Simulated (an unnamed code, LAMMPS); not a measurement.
# Site preference of a vacancy of Ca in glassy 50SiO2-43CaO-7P2O5 (mol %) (85 atoms), part 2 of 3

At which site of glassy 50SiO2-43CaO-7P2O5 (mol %) (85 atoms) does a vacancy of Ca cost least, and what about the site decides it?

unnamed code; Kohn-Sham DFT, PBE, PAW (set soft_2), plane waves.

The cell: 15 Si, 13 Ca, 4 P and 53 O. The quench rate of 30 K/ps is many orders above laboratory rates. The starting topology of bonds comes from the classical model. Sampling is at Γ alone, for a cell whose shortest periodic width is 11 Å.

So far. Step 2 (Single point at the start): The r.m.s. force at the start is 1.4 eV/Å. Step 3 (Relaxation): The relaxation converged after 22 steps, 8.69 eV below its start, with a largest force component of 0.035 eV/Å.

## Step 4: Single point at the relaxed geometry

One more single point at the end of the walk gives the fuller output and checks the residual forces.

File input.yaml:

```yaml
crystal:
  lattice:
    - [10.50408, 0.0, 0.0]
    - [0.0, 10.50408, 0.0]
    - [0.0, 0.0, 10.50408]
  atoms:
    - { symbol: Si, position: [0.7838, 0.36371, 0.13794] }
    - { symbol: Si, position: [0.79977, 0.31573, 0.84763] }
    - { symbol: Si, position: [0.18982, 0.97536, 0.05493] }
    - { symbol: Si, position: [0.84464, 0.97098, 0.36179] }
    - { symbol: Si, position: [0.8537, 0.64174, 0.06529] }
    - { symbol: Si, position: [0.23367, 0.23147, 0.36908] }
    [... 73 atom lines left out ...]
    - { symbol: O, position: [0.19636, 0.2132, 0.51832] }
    - { symbol: O, position: [0.3149, 0.06767, 0.03554] }
    - { symbol: O, position: [0.38232, 0.41416, 0.10596] }
    - { symbol: O, position: [0.22608, 0.34761, 0.92746] }
    - { symbol: O, position: [0.9381, 0.59755, 0.95187] }
    - { symbol: O, position: [0.164, 0.39924, 0.66132] }
kpoints:
  mp_grid: { grid: [1, 1, 1] }
hamiltonian:
  xc: pbe
scf:
  occupations: { method: gaussian, width: 0.05 }
output:
  forces: true
  stress: true
  populations: true
  dos:
    method: { smearing: { sigma: 0.08 } }
    de: 0.1
    projected: { site_lists: { Ca: [Ca], O: [O], P: [P], Si: [Si] } }
  eigenvalues: true
  write_density: true
  write_potential: true
  volumetric_format: npy
```

Started as:

```bash
$ dft run input.yaml --threads 4 --pin off --max-ram 8192MiB --backend cpu --events-out ev --progress --plain --runs-dir out
```

Numbers of over 12 decimals in the logs are rounded to 6 here.

What it wrote:

```text
[...]
Crystal: 85 atoms, lattice volume = 1158.975 Å³
Basis set: ecut = 420 eV, 22743 PW (Γ), exchange–correlation on 144×144×144 points (8 copies of the dense FFT grid, shifted against one another)
Bands: 349, of which v1, the nominal top of the filled ones, is band 264 counted from 1 (263 counted from 0)
Symmetry: 1 space group operations
[...]
k-points: 1
[...]
SCF iter   1: F=—  HF=-66358.644252 eV  |F-HF|=—  |Δ(HF+E_count)|=         —  Δρ=1.93e-3  dr2=4.84e-2  ethr=1.77e-3  ⟨swp⟩=10.0  Hψ=2169  notcnv=0  defer=73
[...]
SCF iter   9: F=-66358.648933 eV  HF=-66358.648933 eV  |F-HF|=1.43e-8  |Δ(HF+E_count)|=   6.77e-8  Δρ=1.31e-6  dr2=1.85e-8  ethr=1.89e-11  ⟨swp⟩=26.0  Hψ=3663  notcnv=0
SCF 1 converged in 9 iterations: F = -66358.648933 eV  dr2 = 1.85e-8
[...]
SCF converged after 9 iterations
Free energy (F): -66358.648933 eV
[...]
Internal energy: -66358.648933 eV  (E = F + TS)
E sigma→0 (E₀):  -66358.648933 eV
Fermi energy:    6.567649 eV
[...]
--- Forces (eV/Å), atoms counted from 1 ---
  atom   1  Si    -0.00547179    -0.00044345    -0.00646996
  atom   2  Si     0.00246025    -0.01636370    -0.00029758
  atom   3  Si    -0.01037695     0.01899223    -0.00021155
  atom   4  Si    -0.00424656     0.00307621    -0.00267230
  atom   5  Si    -0.01589019     0.00110463    -0.01764243
  atom   6  Si    -0.00264742    -0.00791763     0.00288083
  atom   7  Si    -0.00419781    -0.00462194     0.00287483
  atom   8  Si    -0.00018358     0.01057599    -0.00563731
  atom   9  Si     0.01412716    -0.01462601     0.00183168
  atom  10  Si    -0.00928013    -0.00322864    -0.02128383
  atom  11  Si     0.00716722    -0.00832073     0.01684203
  atom  12  Si     0.00234567     0.00871124    -0.00352225
  atom  13  Si    -0.00249504     0.00428850    -0.00038499
  atom  14  Si    -0.00022511    -0.01845843     0.00104272
[...]
atom  84  O      0.00187837     0.00033233     0.00565799
  atom  85  O     -0.00268319     0.00894015    -0.00067192
  max |Σ_I F_I| component: 1.04e-4 eV/Å
--- Stress (GPa, compression-positive) ---
       -1.407070       1.268085      -0.329290
        1.268083       1.349081       0.527470
       -0.329292       0.527467       2.203637
  P = ⅓ Tr σ = 0.7152 GPa (7.152 kbar)
--- Band table (eV) ---
[...]
--- Löwdin populations: 85 sites ---
  site symbol       q [e]
     0     Si      2.3349
     1     Si      2.4035
     2     Si      2.3206
[...]
84      O      6.9337
  spilling = 0.014857 (of n_electrons = 528.000000)
```

Wall time 21 s (4 threads of Arm Neoverse V1, shared host); peak memory 1.4 GiB.

The run gave:

```
free energy                                      : -66358.6489 eV
free energy per atom                             : -780.6900 eV/atom
SCF cycles                                       : 9
pressure                                         : 0.7152 GPa
r.m.s. force component                           : 0.00698 eV/Å
longest force                                    : 0.03842 eV/Å
Fermi energy                                     : 6.568 eV
gap (highest filled to lowest empty level) : 4.006 eV
spilling of the projection                       : 0.01486
```

## Step 5: Vacancy of Ca, site Ca28

The site has 5 bonded neighbours (O5) at 2.35 Å on average, by cutoffs that count no bonds between two metal atoms or like ions. The change is made in the relaxed cell and the atoms are relaxed again, with spin allowed.

File input.yaml:

```yaml
crystal:
  lattice:
    - [10.50408, 0.0, 0.0]
    - [0.0, 10.50408, 0.0]
    - [0.0, 0.0, 10.50408]
  atoms:
    [... atom lines 1 to 24 left out ...]
    - { symbol: Ca, position: [0.79608, 0.61164, 0.35956] }
    - { symbol: Ca, position: [0.59195, 0.13975, 0.28553] }
    - { symbol: Ca, position: [0.83905, 0.9694, 0.07943] }
    - { symbol: P, position: [0.20665, 0.26018, 0.6625] }
    - { symbol: P, position: [0.9188, 0.77461, 0.64897] }
    - { symbol: P, position: [0.60895, 0.38854, 0.51186] }
    - { symbol: P, position: [0.3135, 0.75451, 0.90805] }
    [... atom lines 32 to 84 left out ...]
magnetization:
  spin_polarized: true
kpoints:
  mp_grid: { grid: [1, 1, 1] }
hamiltonian:
  xc: pbe
scf:
  occupations: { method: fermi_dirac, width: 0.025 }
  lower_state_search: "off"
output:
  forces: true
  eigenvalues: true
relax:
  f_tol: 0.05
  max_steps: 90
```

What it wrote:

```text
[...]
Crystal: 84 atoms, lattice volume = 1158.975 Å³
Basis set: ecut = 420 eV, 22743 PW (Γ), exchange–correlation on 144×144×144 points (8 copies of the dense FFT grid, shifted against one another)
Bands: 345, of which v1, the nominal top of the filled ones, is band 259 counted from 1 (258 counted from 0)
Symmetry: 1 space group operations
[...]
k-points: 1
[...]
Starting moments: Σ|m| = 3 μB on 5 of 84 sites
[...]
SCF iter   1: F=—  HF=-64585.312481 eV  |F-HF|=—  |Δ(HF+E_count)|=         —  Δρ=5.01e-2 (↑4.45e-2 ↓5.01e-2)  dr2=1.68e2  dr2_m=1.68e0  M=1.805 μB ∫|m|=2.389 μB  β_m=0.30  ethr=3.10e-3  ⟨swp⟩=11.0  Hψ=4029  notcnv=0  defer=99
[...]
spin=Collinear: Resta preconditioning applied to the charge; magnetization (m = ρ↑ − ρ↓) channel mixes plain (no charge-response kernel on spin).
SCF iter   2: F=—  HF=-64556.132723 eV  |F-HF|=—  |Δ(HF+E_count)|=    2.92e1  Δρ=3.62e-2 (↑2.82e-2 ↓3.62e-2)  dr2=8.32e1  dr2_m=1.24e0  M=1.566 μB ∫|m|=1.982 μB  β_m=0.30  ethr=3.10e-3  ⟨swp⟩=3.0  Hψ=1310  notcnv=0  defer=160
[...]
spin=Collinear: Kerker preconditioning applied to the charge; magnetization (m = ρ↑ − ρ↓) channel mixes plain (no charge-response kernel on spin).
SCF iter   3: F=—  HF=-64544.574995 eV  |F-HF|=—  |Δ(HF+E_count)|=    1.16e1  Δρ=2.45e-2 (↑1.91e-2 ↓2.45e-2)  dr2=4.21e1  dr2_m=6.60e-1  M=1.989 μB ∫|m|=2.330 μB  β_m=0.30  ethr=3.10e-3  ⟨swp⟩=3.5  Hψ=1007  notcnv=0  defer=160
SCF iter   4: F=—  HF=-64535.559838 eV  |F-HF|=—  |Δ(HF+E_count)|=    9.02e0  Δρ=1.80e-2 (↑1.19e-2 ↓1.80e-2)  dr2=1.30e1  dr2_m=4.56e-1  M=1.992 μB ∫|m|=2.312 μB  β_m=0.30  ethr=3.10e-3  ⟨swp⟩=5.5  Hψ=1882  notcnv=0  defer=154
[...]
SCF iter  12: F=—  HF=-64532.473358 eV  |F-HF|=—  |Δ(HF+E_count)|=   1.36e-2  Δρ=5.88e-3 (↑1.52e-3 ↓5.88e-3)  dr2=6.60e-1  dr2_m=1.13e-1  M=1.993 μB ∫|m|=2.181 μB  β_m=0.30  ethr=2.05e-4  ⟨swp⟩=5.0  Hψ=577  notcnv=0  defer=154
[...]
spin-set hold released at iteration 12 (site moments contracting): the magnetisation degrees of freedom join the quasi-Newton model from the next iteration; the mixer history was flushed
SCF iter  13: F=—  HF=-64532.517186 eV  |F-HF|=—  |Δ(HF+E_count)|=   4.38e-2  Δρ=1.28e-2 (↑1.64e-3 ↓1.28e-2)  dr2=3.39e0  dr2_m=3.83e-1  M=1.994 μB ∫|m|=2.190 μB  β_m=0.14  ethr=1.27e-4  ⟨swp⟩=2.0  Hψ=868  notcnv=0  defer=154  recentre
[...]
SCF iter  17: F=—  HF=-64532.468805 eV  |F-HF|=—  |Δ(HF+E_count)|=   7.83e-4  Δρ=2.15e-3 (↑7.31e-4 ↓2.15e-3)  dr2=1.37e-1  dr2_m=1.28e-2  M=1.968 μB ∫|m|=2.134 μB  β_m=0.16  ethr=2.87e-5  ⟨swp⟩=5.0  Hψ=618  notcnv=0  defer=154
[...]
SCF iter  34: F=-64532.459780 eV  HF=-64532.459785 eV  |F-HF|=4.89e-6  |Δ(HF+E_count)|=   1.12e-7  Δρ=2.11e-5 (↑4.24e-6 ↓2.11e-5)  dr2=6.55e-6  dr2_m=1.49e-6  M=1.986 μB ∫|m|=2.148 μB  β_m=0.30  ethr=2.88e-9  ⟨swp⟩=2.0  Hψ=1555  notcnv=0
SCF iter  35: F=-64532.459783 eV  HF=-64532.459785 eV  |F-HF|=1.48e-6  |Δ(HF+E_count)|=   3.14e-8  Δρ=1.19e-5 (↑2.89e-6 ↓1.19e-5)  dr2=2.16e-6  dr2_m=4.98e-7  M=1.986 μB ∫|m|=2.148 μB  ethr=1.27e-9  ⟨swp⟩=1.5  Hψ=1373  notcnv=0
SCF 1 converged in 35 iterations: F = -64532.459783 eV  dr2 = 2.16e-6
[...]
relax step   1: F+E_penalty+E_count = -64532.45978330 eV  Δ(F+E_penalty+E_count) = +0.000e0 eV  max|allowed force component| = 1.483e0 eV/Å  Δτ_max = 0.0000 Å  (35 SCF iters, dr2 threshold 6.25e-5 eV, accepted)
[... from here on, the SCF cycles and remarks between the steps are left out ...]
relax step   2: F+E_penalty+E_count = -64533.02329012 eV  Δ(F+E_penalty+E_count) = -5.635e-1 eV  max|allowed force component| = 1.268e0 eV/Å  Δτ_max = 0.1786 Å  (18 SCF iters, dr2 threshold 1.00e-4 eV, accepted)
relax step   3: F+E_penalty+E_count = -64533.32957338 eV  Δ(F+E_penalty+E_count) = -3.063e-1 eV  max|allowed force component| = 7.747e-1 eV/Å  Δτ_max = 0.1947 Å  (17 SCF iters, dr2 threshold 1.00e-4 eV, accepted)
relax step   4: F+E_penalty+E_count = -64533.36104129 eV  Δ(F+E_penalty+E_count) = -3.147e-2 eV  max|allowed force component| = 6.341e-1 eV/Å  Δτ_max = 0.2000 Å  (17 SCF iters, dr2 threshold 1.00e-4 eV, accepted)
relax step   5: F+E_penalty+E_count = -64533.49745961 eV  Δ(F+E_penalty+E_count) = -1.364e-1 eV  max|allowed force component| = 3.499e-1 eV/Å  Δτ_max = 0.1367 Å  (15 SCF iters, dr2 threshold 1.00e-4 eV, accepted)
relax step   6: F+E_penalty+E_count = -64533.52746110 eV  Δ(F+E_penalty+E_count) = -3.000e-2 eV  max|allowed force component| = 3.816e-1 eV/Å  Δτ_max = 0.0307 Å  (14 SCF iters, dr2 threshold 3.73e-5 eV, accepted)
relax step   7: F+E_penalty+E_count = -64533.55748870 eV  Δ(F+E_penalty+E_count) = -3.003e-2 eV  max|allowed force component| = 6.420e-1 eV/Å  Δτ_max = 0.1398 Å  (14 SCF iters, dr2 threshold 4.44e-5 eV, accepted)
relax step   8: F+E_penalty+E_count = -64533.56557097 eV  Δ(F+E_penalty+E_count) = -8.082e-3 eV  max|allowed force component| = 3.713e-1 eV/Å  Δτ_max = 0.1020 Å  (11 SCF iters, dr2 threshold 1.00e-4 eV, accepted)
relax step   9: F+E_penalty+E_count = -64533.58130611 eV  Δ(F+E_penalty+E_count) = -1.574e-2 eV  max|allowed force component| = 3.287e-1 eV/Å  Δτ_max = 0.2000 Å  (15 SCF iters, dr2 threshold 4.61e-5 eV, accepted)
relax step  10: F+E_penalty+E_count = -64533.58482064 eV  Δ(F+E_penalty+E_count) = -3.515e-3 eV  max|allowed force component| = 4.793e-1 eV/Å  Δτ_max = 0.2000 Å  (15 SCF iters, dr2 threshold 3.61e-5 eV, accepted)
relax step  11: F+E_penalty+E_count = -64533.64703754 eV  Δ(F+E_penalty+E_count) = -6.222e-2 eV  max|allowed force component| = 1.687e-1 eV/Å  Δτ_max = 0.0631 Å  (11 SCF iters, dr2 threshold 1.00e-4 eV, accepted)
relax step  12: F+E_penalty+E_count = -64533.65645494 eV  Δ(F+E_penalty+E_count) = -9.417e-3 eV  max|allowed force component| = 1.058e-1 eV/Å  Δτ_max = 0.0332 Å  (17 SCF iters, dr2 threshold 3.52e-6 eV, accepted)
relax step  13: F+E_penalty+E_count = -64533.65617474 eV  Δ(F+E_penalty+E_count) = +2.802e-4 eV  max|allowed force component| = 3.141e-1 eV/Å  Δτ_max = 0.0724 Å  (20 SCF iters, rejected (line search))
relax step  14: F+E_penalty+E_count = -64533.66846493 eV  Δ(F+E_penalty+E_count) = -1.201e-2 eV  max|allowed force component| = 1.237e-1 eV/Å  Δτ_max = 0.0353 Å  (16 SCF iters, accepted)
relax step  15: F+E_penalty+E_count = -64533.67331659 eV  Δ(F+E_penalty+E_count) = -4.852e-3 eV  max|allowed force component| = 1.911e-1 eV/Å  Δτ_max = 0.0588 Å  (14 SCF iters, dr2 threshold 6.03e-6 eV, accepted)
relax step  16: F+E_penalty+E_count = -64533.67566272 eV  Δ(F+E_penalty+E_count) = -2.346e-3 eV  max|allowed force component| = 1.002e-1 eV/Å  Δτ_max = 0.0251 Å  (9 SCF iters, dr2 threshold 3.65e-5 eV, accepted)
relax step  17: F+E_penalty+E_count = -64533.65870610 eV  Δ(F+E_penalty+E_count) = +1.696e-2 eV  max|allowed force component| = 1.459e-1 eV/Å  Δτ_max = 0.0625 Å  (13 SCF iters, dr2 threshold 2.76e-6 eV, rejected (line search))
relax step  18: F+E_penalty+E_count = -64533.67792076 eV  Δ(F+E_penalty+E_count) = -2.258e-3 eV  max|allowed force component| = 4.134e-2 eV/Å  Δτ_max = 0.0201 Å  (17 SCF iters, accepted)
SCF converged after 17 iterations
Magnetization: 1.9956 μB (259.9978 up, 258.0022 down)
Absolute magnetization: 2.1816 μB (∫|ρ↑−ρ↓|, with the PAW one-centre terms)
[...]
Per-site moments (μB) at R_I (Å): [(-0.000317532, 0.649834), (-0.000643249, 0.661823), (-5.0780042494437336e-5, 0.653198), (-3.840168203835749e-6, 0.661483), (-0.000781836, [...]
Free energy (F): -64533.677921 eV
[...]
Internal energy: -64533.645390 eV  (E = F + TS)
E sigma→0 (E₀):  -64533.661655 eV
Entropy (-TS):   -0.032531 eV (-0.387 meV/atom)
Fermi energy:    4.070313 eV
[...]
Σ components = -64533.677921   (vs F -64533.677921, Δ=0.00e0)
--- Forces (eV/Å), atoms counted from 1 ---
  atom   1  Si    -0.00303923    -0.01428675    -0.02438467
  atom   2  Si     0.01395760    -0.00644854     0.00246470
  atom   3  Si     0.00413295    -0.01099083    -0.00879925
  atom   4  Si     0.00737805     0.02370119     0.01581403
[...]
atom  84  O      0.01638818    -0.01395672    -0.00223563
  max |Σ_I F_I| component: 4.86e-5 eV/Å
--- Band table (eV) ---
[...]
--- Relaxed structure (18 steps of the walk, 16 accepted, 0 SCFs on fresh bases) ---
  F+E_penalty+E_count = -64533.67792076 eV   max|allowed force component| = 4.134e-2 eV/Å
  atoms:
    - { symbol: Si, position: [0.781658, 0.360070, 0.144367] }
    - { symbol: Si, position: [0.799718, 0.305590, 0.855704] }
    - { symbol: Si, position: [0.183594, 0.980775, 0.051061] }
    - { symbol: Si, position: [0.849963, 0.979061, 0.347680] }
[...]
- { symbol: O, position: [0.155524, 0.401642, 0.673068] }
```

Wall time 12 min (4 threads); peak memory 2.3 GiB.

The relaxation converged after 18 steps, 1.22 eV below its start, with a largest force component of 0.041 eV/Å.

The surroundings of the place of the removed atom, after relaxation: 11 atoms, nearest first, with positions taken from that point. Atoms keep their numbers of the cell before the removal, where the removed atom was number 28.

```csv
atom,x,y,z,distance (Å),bonds,moment (μB)
O83,1.93,0.92,-0.29,2.16,2,0.48
O59,-0.12,-2.08,0.88,2.26,2,0.00
O72,-1.37,1.31,-1.61,2.48,3,0.09
O63,-2.47,0.47,0.72,2.61,3,0.01
O41,0.60,-0.84,-2.51,2.72,3,0.00
Ca23,0.32,2.62,-0.73,2.74,5,0.00
Si2,-2.70,0.75,-0.92,2.95,4,0.00
Si3,1.33,-2.67,1.13,3.18,4,0.00
Ca27,-2.27,-2.00,1.24,3.27,4,0.00
O81,2.68,-1.76,0.80,3.30,2,0.00
P29,1.52,0.31,-2.92,3.31,4,0.00
```

The column of bonds counts only the pairs O-Si within 2.08 Å, O-Ca within 2.83 Å, O-P within 2.02 Å; other neighbours, such as metal atoms beside each other in a compound, aren't counted, and periodic images can show an atom twice.

The largest move is 0.80 Å, by Ca27.

[end of part 2 of 3]

[Logs are printed without paths, hosts, clocks, repeated set-up lines and the standing remarks that a program may print on its own settings, such as how far it seeks lower states.]

[Hosts, paths, dates, database ids (printed as entryN), source tags and the programs' standing remarks are cut or masked in the printed files.]
